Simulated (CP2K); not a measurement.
# Near-edge X-ray absorption of formylacetonitrile by TDDFT

Wanted: line positions and strengths at the O K and N K edges of formylacetonitrile.

Calculated with CP2K 2026.2; linear-response TDDFT with core-valence separation, all-electron GAPW.

**1. Starting point**

Bond lengths: N1–C2 1.160 Å, C2–C3 1.460 Å, C3–C4 1.499 Å, C4–O5 1.228 Å, C3–H6 1.094 Å, C3–H7 1.094 Å, C4–H8 1.104 Å. Angles: N1–C2–C3 178.9°, C2–C3–C4 109.5°, C2–C3–H6 110.9°, C2–C3–H7 110.6°, C4–C3–H6 109.2°, C4–C3–H7 108.0°, H6–C3–H7 108.6°, C3–C4–O5 123.1°, C3–C4–H8 116.3°, O5–C4–H8 120.4°.

**2. Relaxing the start structure**

The start structure is a rough guess, built from the bonding pattern.

run.inp

```
&GLOBAL
  PROJECT mol
  RUN_TYPE GEO_OPT
  PRINT_LEVEL LOW
  PREFERRED_DIAG_LIBRARY SCALAPACK
&END GLOBAL
&MOTION
  &GEO_OPT
    OPTIMIZER BFGS
    MAX_ITER 60
    MAX_FORCE 6.0E-4
    MAX_DR 6.0E-3
    RMS_DR 3.0E-3
  &END GEO_OPT
&END MOTION
&FORCE_EVAL
  &DFT
    BASIS_SET_FILE_NAME BASIS_MOLOPT_UZH
    POTENTIAL_FILE_NAME POTENTIAL_UZH
    CHARGE 0
    &MGRID
      CUTOFF 320
      REL_CUTOFF 40
    &END MGRID
    &SCF
      EPS_SCF 1.0E-6
      MAX_SCF 60
    &END SCF
    &XC
      &XC_FUNCTIONAL PBE
      &END XC_FUNCTIONAL
    &END XC
  &END DFT
  &SUBSYS
    &CELL
      ABC 11 11 11
      PERIODIC XYZ
    &END CELL
    &TOPOLOGY
      &CENTER_COORDINATES
      &END CENTER_COORDINATES
    &END TOPOLOGY
    &COORD
      N     2.232700   -0.245700   -1.119700
      C     1.310900   -0.265400   -0.415700
      C     0.137500   -0.304700    0.451900
      C    -0.971300    0.490200   -0.168800
      O    -1.678300    1.266600    0.468300
      H     0.367500    0.108200    1.438700
      H    -0.214000   -1.333200    0.577800
      H    -1.185100    0.284000   -1.232600
    &END COORD
    &KIND N
      BASIS_SET TZV2P-MOLOPT-PBE-GTH-q5
      POTENTIAL GTH-PBE-q5
    &END KIND
    &KIND C
      BASIS_SET TZV2P-MOLOPT-PBE-GTH-q4
      POTENTIAL GTH-PBE-q4
    &END KIND
    &KIND O
      BASIS_SET TZV2P-MOLOPT-PBE-GTH-q6
      POTENTIAL GTH-PBE-q6
    &END KIND
    &KIND H
      BASIS_SET TZV2P-MOLOPT-PBE-GTH-q1
      POTENTIAL GTH-PBE-q1
    &END KIND
  &END SUBSYS
&END FORCE_EVAL
```

Run with:

```
$ OMP_NUM_THREADS=2 cp2k.psmp -i run.inp -o run.out
```

Numbers of over 12 decimals in the logs are rounded to 6 here.

The log of the run:

```text
 [... set-up and first SCF ...]
    17 DIIS/Diag.  0.16E-05    0.8     0.00000084       -44.7680584501  9.81E-13
  *** SCF run converged in    17 steps ***
  Electronic density on regular grids:        -25.9999999826        0.0000000174
  Core density on regular grids:               25.9999999985       -0.0000000015
  Total charge density on r-space grids:        0.0000000158
  Total charge density g-space grids:           0.0000000158
  Overlap energy of the core charge distribution:               7.50442e-06
[...]
Total charge density on r-space grids:        0.0000000860
  Total charge density g-space grids:           0.0000000860
  Overlap energy of the core charge distribution:               7.01955e-06
  Self energy of the core charge distribution:               -110.603239
  Core Hamiltonian energy:                                     32.833250
  Hartree energy:                                              45.170288
  Exchange-correlation energy:                                -12.170266
  Total energy:                                               -44.769959
 ENERGY| Total FORCE_EVAL ( QS ) energy [hartree]            -44.769959
```

Elapsed: 2.6 min, on 2 threads of Arm Neoverse V1, shared host; peak memory 0.73 GiB; 4.3 min of CPU time.

The optimisation converged. Bond lengths (Å): N1–C2 1.164, C2–C3 1.455, C3–C4 1.538, C4–O5 1.212, C–H 1.098 to 1.115.

**3. O K edge, PBEh(45%), aug-cc-pVDZ**

One atom of each bonding pattern is excited: O5 (bonded to C).

run.inp

```
&GLOBAL
  PROJECT mol
  RUN_TYPE ENERGY
  PRINT_LEVEL LOW
  PREFERRED_DIAG_LIBRARY SCALAPACK
&END GLOBAL
&FORCE_EVAL
  &DFT
    BASIS_SET_FILE_NAME EMSL_BASIS_SETS
    POTENTIAL_FILE_NAME POTENTIAL
    AUTO_BASIS RI_XAS MEDIUM
    CHARGE 0
    &MGRID
      CUTOFF 300
      REL_CUTOFF 50
      NGRIDS 5
    &END MGRID
    &QS
      METHOD GAPW
    &END QS
    &POISSON
      PERIODIC NONE
      PSOLVER WAVELET
    &END POISSON
    &SCF
      SCF_GUESS ATOMIC
      EPS_SCF 1.0E-07
      MAX_SCF 60
    &END SCF
    &XC
      &XC_FUNCTIONAL
        &HYB_GGA_XC_PBEH
          _BETA 0.45
        &END HYB_GGA_XC_PBEH
      &END XC_FUNCTIONAL
      &HF
        FRACTION 0.45
        &MEMORY
          MAX_MEMORY 4800
        &END MEMORY
      &END HF
    &END XC
    &XAS_TDP
      &DONOR_STATES
        DEFINE_EXCITED BY_INDEX
        ATOM_LIST 5
        STATE_TYPES 1s
        N_SEARCH 5
        LOCALIZE
      &END DONOR_STATES
      TAMM_DANCOFF T
      N_EXCITED 30
      GRID O 150 200
      &KERNEL
        RI_REGION 3
        &XC_FUNCTIONAL
          &HYB_GGA_XC_PBEH
            _BETA 0.45
          &END HYB_GGA_XC_PBEH
        &END XC_FUNCTIONAL
        &EXACT_EXCHANGE
          FRACTION 0.45
        &END EXACT_EXCHANGE
      &END KERNEL
    &END XAS_TDP
    &LOCALIZE
    &END LOCALIZE
  &END DFT
  &SUBSYS
    &CELL
      ABC 12 12 12
      PERIODIC NONE
    &END CELL
    &TOPOLOGY
      &CENTER_COORDINATES
      &END CENTER_COORDINATES
    &END TOPOLOGY
    &COORD
      N     2.199263   -0.207351   -1.172934
      C     1.316357   -0.281251   -0.418691
      C     0.157210   -0.305005    0.460094
      C    -1.007261    0.487479   -0.156254
      O    -1.677917    1.267164    0.484327
      H     0.394382    0.099163    1.452928
      H    -0.180968   -1.347914    0.586042
      H    -1.201065    0.287716   -1.235512
    &END COORD
    &KIND N
      BASIS_SET aug-cc-pVDZ
      POTENTIAL ALL
    &END KIND
    &KIND C
      BASIS_SET aug-cc-pVDZ
      POTENTIAL ALL
    &END KIND
    &KIND O
      BASIS_SET aug-cc-pVDZ
      POTENTIAL ALL
    &END KIND
    &KIND H
      BASIS_SET aug-cc-pVDZ
      POTENTIAL ALL
    &END KIND
  &END SUBSYS
&END FORCE_EVAL
```

The log of the run:

```text
[banner, memory and clock lines left out]
 [... set-up lines ...]
 [... banner ...]
 TOTAL NUMBERS AND MAXIMUM NUMBERS
  Total number of            - Atomic kinds:                                   4
                             - Atoms:                                          8
                             - Shell sets:                                    55
                             - Shells:                                        60
                             - Primitive Cartesian functions:                106
                             - Cartesian basis functions:                    152
                             - Spherical basis functions:                    142
  Maximum angular momentum of the orbital basis functions:                     2
 SCF PARAMETERS         Density guess:                                    ATOMIC
                        max_scf:                                              60
                        max_scf_history:                                       0
                        max_diis:                                              4
                        eps_scf:                                        1.00E-07
                        eps_scf_history:                                0.00E+00
                        eps_diis:                                       1.00E-01
                        eps_eigval:                                     1.00E-05
                        level_shift [a.u.]:                             0.000000
                        Mixing method:                           DIRECT_P_MIXING
                        No outer SCF
 Extrapolation method: initial_guess
 Number of electrons:                                                         36
 Number of occupied orbitals:                                                 18
 Number of molecular orbitals:                                                18
 Number of orbital functions:                                                142
 Number of independent orbital functions:                                    142
 SCF WAVEFUNCTION OPTIMIZATION
  Step     Update method      Time    Convergence         Total energy    Change
     1 P_Mix/Diag. 0.40E+00    8.9     0.53584990      -246.8301975591 -2.47E+02
     2 P_Mix/Diag. 0.40E+00    2.0     0.36727188      -246.2652899084  5.65E-01
     3 P_Mix/Diag. 0.40E+00    2.1     0.18943420      -246.0274313957  2.38E-01
     4 P_Mix/Diag. 0.40E+00    2.0     0.12373568      -245.9221066188  1.05E-01
     5 P_Mix/Diag. 0.40E+00    2.0     0.07651329      -245.8727761381  4.93E-02
     6 DIIS/Diag.  0.49E-02    2.1     0.07800804      -245.8483393436  2.44E-02
     7 DIIS/Diag.  0.15E-02    2.0     0.00110691      -245.8194537748  2.89E-02
     8 DIIS/Diag.  0.11E-02    2.1     0.00179892      -245.8194596383 -5.86E-06
     9 DIIS/Diag.  0.16E-02    2.1     0.00104623      -245.8194592456  3.93E-07
    10 DIIS/Diag.  0.16E-03    2.1     0.00024259      -245.8194608256 -1.58E-06
    11 DIIS/Diag.  0.89E-04    2.1     0.00003119      -245.8194608740 -4.84E-08
    12 DIIS/Diag.  0.58E-04    2.1     0.00001715      -245.8194608763 -2.26E-09
    13 DIIS/Diag.  0.16E-04    2.1     0.00000693      -245.8194608776 -1.31E-09
    14 DIIS/Diag.  0.16E-05    2.1     0.00000226      -245.8194608778 -2.47E-10
    15 DIIS/Diag.  0.17E-05    2.1     0.00000078      -245.8194608778 -4.92E-12
    16 DIIS/Diag.  0.14E-05    2.1     0.00000049      -245.8194608778 -1.76E-12
    17 DIIS/Diag.  0.64E-06    2.1     0.00000019      -245.8194608778 -9.95E-13
    18 DIIS/Diag.  0.36E-06    2.1     0.00000014      -245.8194608778 -1.71E-13
    19 DIIS/Diag.  0.93E-07    2.1     0.00000005      -245.8194608778 -1.14E-13
  *** SCF run converged in    19 steps ***
  Electronic density on regular grids:        -26.7095169885        9.2904830115
  Core density on regular grids:               36.0000000000       -0.0000000000
  Hard and soft densities (Lebedev):         -162.5098303079     -153.2193468904
  Total Rho_soft + Rho1_hard - Rho1_soft      -36.0000004060
  Total charge density (r-space):              -0.0000004060
  Total Rho_soft + Rho0_soft (g-space):        -0.0000004650
  Overlap energy of the core charge distribution:               2.72532e-05
  Self energy of the core charge distribution:               -212.279359
  Core Hamiltonian energy:                                    -34.821531
  Hartree energy:                                              75.252461
  Exchange-correlation energy:                                 -7.449870
  Hartree-Fock Exchange energy:                               -14.094070
  GAPW| Exc from hard and soft atomic rho1:                   -10.935927
  GAPW| local Eh = 1 center integrals:                        -41.491192
  Total energy:                                              -245.819461
  !===========================================================================!
  !                              XAS TDP                                      !
  !    Starting TDDFPT driven X-rays absorption spectroscopy calculations     !
  !===========================================================================!
  # Create and initialize the XAS_TDP environment
 LOCALIZE| The spread relative to a set of orbitals is computed
 LOCALIZE| Orbitals to be localized: Those with index between          1 and        5
 LOCALIZE| Spread defined by the Berry phase operator
 LOCALIZE| Optimal unitary transformation generated by Jacobi algorithm
  XAS_TDP| Reference calculation: Restricted Closed-Shell Kohn-Sham
  XAS_TDP| Tamm-Dancoff Approximation (TDA): On
  XAS_TDP| Transition Dipole Representation: VELOCITY
  XAS_TDP| EPS_PGF_XAS: 1.0E-05 (= EPS_PGF_ORB)
  XAS_TDP| EPS_FILTER: 1.0E-10
  XAS_TDP| Radial Grid(s) Info: Kind,  na,  nr
                                   O, 150, 200
  XAS_TDP| RI Region's Radius:  3.00 Ang
  XAS_TDP| XC Kernel Functional(s) used for the kernel:
 [... set-up lines ...]
  XAS_TDP| Exact Exchange Kernel: Yes
  EXACT_EXCHANGE| Scale: 0.450
  EXACT_EXCHANGE| Potential : Coulomb
  EXACT_EXCHANGE| EPS_SCREENING: 1.0E-08
  XAS_TDP| Overlap matrix occupation:  1.00
  # Localizing core orbitals for better identification
    Spread Functional     sum_in -w_i ln(|z_in|^2)    sum_in w_i(1-|z_in|^2)
                          sum_in w_i(1-|z_in|^2)/n
    Initial Spread (Berry) :                 0.4248752407        0.4243893731
                                             0.0848778746
    Localization by iterative Jacobi rotation
    Localization  for spin   1 converged in      2 iterations
    Spread Functional     sum_in -w_i ln(|z_in|^2)    sum_in w_i(1-|z_in|^2)
                          sum_in w_i(1-|z_in|^2)/n
    Total Spread (Berry) :                   0.4196300505        0.4191576592
                                             0.0838315318
  # Diagonalize localized MOs wrt the KS matrix in the subspace of each excited
    atom for better donor state identification.
  # Assign the relevant subset of the    5  lowest energy MOs to excited atoms
                    Associated    Associated        Distance to   MO spread (Ang^2)
  Spin  MO index    atom index     atom kind    MO center (Ang)   -w_i ln(|z_ij|^2)
     1         1             5             O          1.315E-04           1.498E-02
  # Integrating the xc kernel on the atomic grids ...
      Excited atom, natoms in RI_REGION:
                 5                    5
  # Computing the RI 3-center Coulomb integrals ...
  # Computing the RI 3-center Exchange integrals for batch    1(/   1) of 1 atoms of kind: O
  # Start of calculations for donor state of type 1s for atom   5 of kind O
    The following localized MO(s) have been associated with the donor state(s)
    based on the overlap with the components of a minimal STO basis:
                                             Spin   MO index     overlap(sum)
                                                1          1          0.99635
    The next best overlap for spin 1 is 0.00000 for MO with index    1
    Mulliken population analysis retricted to the associated MO(s) yields:
                                                  Spin  MO index     charge
                                                     1         1      0.997
    Calculations done:
    First singlet XAS excitation energy (eV):                526.377025
  !===========================================================================!
  !     End of TDDFPT driven X-rays absorption spectroscopy calculations      !
  !===========================================================================!
 ENERGY| Total FORCE_EVAL ( QS ) energy [hartree]           -245.819461
```

Elapsed: 51 s, on 2 threads; peak memory 1.3 GiB; 85 s of CPU time.

142 basis functions. The leading line of an atom is its first one with 35 % of the strongest within 2.5 eV of its lowest line over the strength cut. The first lines with a strength over 0.0015, states within 0.01 eV together:

| atom | energy (eV) | states | strength, one atom |
| --- | --- | --- | --- |
| O5 (bonded to C) | 526.38 | 1 | 0.0476 |
|  | 532.87 | 1 | 0.0046 |
|  | 533.22 | 1 | 0.0026 |
|  | 534.56 | 1 | 0.0038 |
|  | 534.96 | 1 | 0.0017 |
|  | 535.09 | 1 | 0.0018 |
|  | 535.88 | 1 | 0.0031 |

On this uncorrected scale the thresholds (GW2X ionisation energy less its shift, from the run below) lie at O5 534.1 eV; lines above them are discretised continuum.

Broadened with Gaussians of full width 0.5 eV, alike atoms added (oscillator strength per eV; rows of zeros left out):

| E (eV) | sum |
| --- | --- |
| 525.75 | 0.001 |
| 526.00 | 0.019 |
| 526.25 | 0.074 |
| 526.50 | 0.075 |
| 526.75 | 0.019 |
| 527.00 | 0.001 |
| 532.00 | 0.001 |
| 532.25 | 0.002 |
| 532.50 | 0.003 |
| 532.75 | 0.009 |
| 533.00 | 0.012 |
| 533.25 | 0.007 |
| 533.50 | 0.003 |
| 533.75 | 0.001 |
| 534.00 | 0.001 |
| 534.25 | 0.004 |
| 534.50 | 0.009 |
| 534.75 | 0.009 |
| 535.00 | 0.008 |
| 535.25 | 0.005 |
| 535.50 | 0.004 |
| 535.75 | 0.006 |
| 536.00 | 0.009 |
| 536.25 | 0.013 |
| 536.50 | 0.014 |
| 536.75 | 0.010 |
| 537.00 | 0.009 |
| 537.25 | 0.007 |
| 537.50 | 0.008 |
| 537.75 | 0.007 |
| 538.00 | 0.011 |
| 538.25 | 0.021 |
| 538.50 | 0.014 |
| 538.75 | 0.006 |
| 539.00 | 0.006 |
| 539.25 | 0.004 |
| 539.50 | 0.001 |
| 539.75 | 0.001 |
| 540.00 | 0.006 |

**4. GW2X correction, O K edge**

Changed: GW2X switched on. The orbitals of the earlier run with this functional and basis are copied in, so most of the SCF is skipped.

Edit run.inp of step 3 so:

```diff
@@ -25,3 +25,3 @@
     &SCF
-      SCF_GUESS ATOMIC
+      SCF_GUESS RESTART
       EPS_SCF 1.0E-07
@@ -64,2 +64,4 @@
       &END KERNEL
+      &GW2X
+      &END GW2X
     &END XAS_TDP
```

The log of the run:

```text
 [... SCF ...]
 Total energy:                                              -245.819461
 [...]
  # Start of calculations for donor state of type 1s for atom   5 of kind O
    The following localized MO(s) have been associated with the donor state(s)
    based on the overlap with the components of a minimal STO basis:
                                             Spin   MO index     overlap(sum)
                                                1          1          0.99635
    The next best overlap for spin 1 is 0.00000 for MO with index    1
    Mulliken population analysis retricted to the associated MO(s) yields:
                                                  Spin  MO index     charge
                                                     1         1      0.997
    - GW2X correction for donor MO with spin  1 and MO index    1:
                             iteration                convergence (eV)
                                     1                       16.306234
                                     2                        4.974787
                                     3                        0.152663
                                     4                        0.000115
      Final GW2X shift for this donor MO (eV):   5.090941
    Calculations done:
    First singlet XAS excitation energy (eV):                531.467967
    Ionization potentials for XPS (GW2X):                    539.230072
  !===========================================================================!
  !     End of TDDFPT driven X-rays absorption spectroscopy calculations      !
  !===========================================================================!
 ENERGY| Total FORCE_EVAL ( QS ) energy [hartree]           -244.659750
```

Run time: 15 s. Hardware: 2 threads; peak memory 1.3 GiB.

The closing ENERGY line (-244.660 Ha) differs from the SCF total energy (-245.819 Ha); it is printed after the GW2X step and isn't used here.

Against PBEh(45%) in aug-cc-pVDZ, the leading line moves by +5.09 eV, to 531.47 eV.

| atom | GW2X shift (eV) | core ionisation energy (eV) | leading line (eV) | term value (eV) |
| --- | --- | --- | --- | --- |
| O5 | 5.09 | 539.23 | 531.47 | 7.76 |

[end of part 1 of 3]

[Banner, clock and machine lines of the logs are left out without a mark of their own.]

[Logs are printed without paths, hosts, clocks, repeated set-up lines and the standing remarks that a program may print on its own settings, such as how far it seeks lower states.]

[Hosts, paths, dates, database ids (printed as entryN), source tags and the programs' standing remarks are cut or masked in the printed files.]
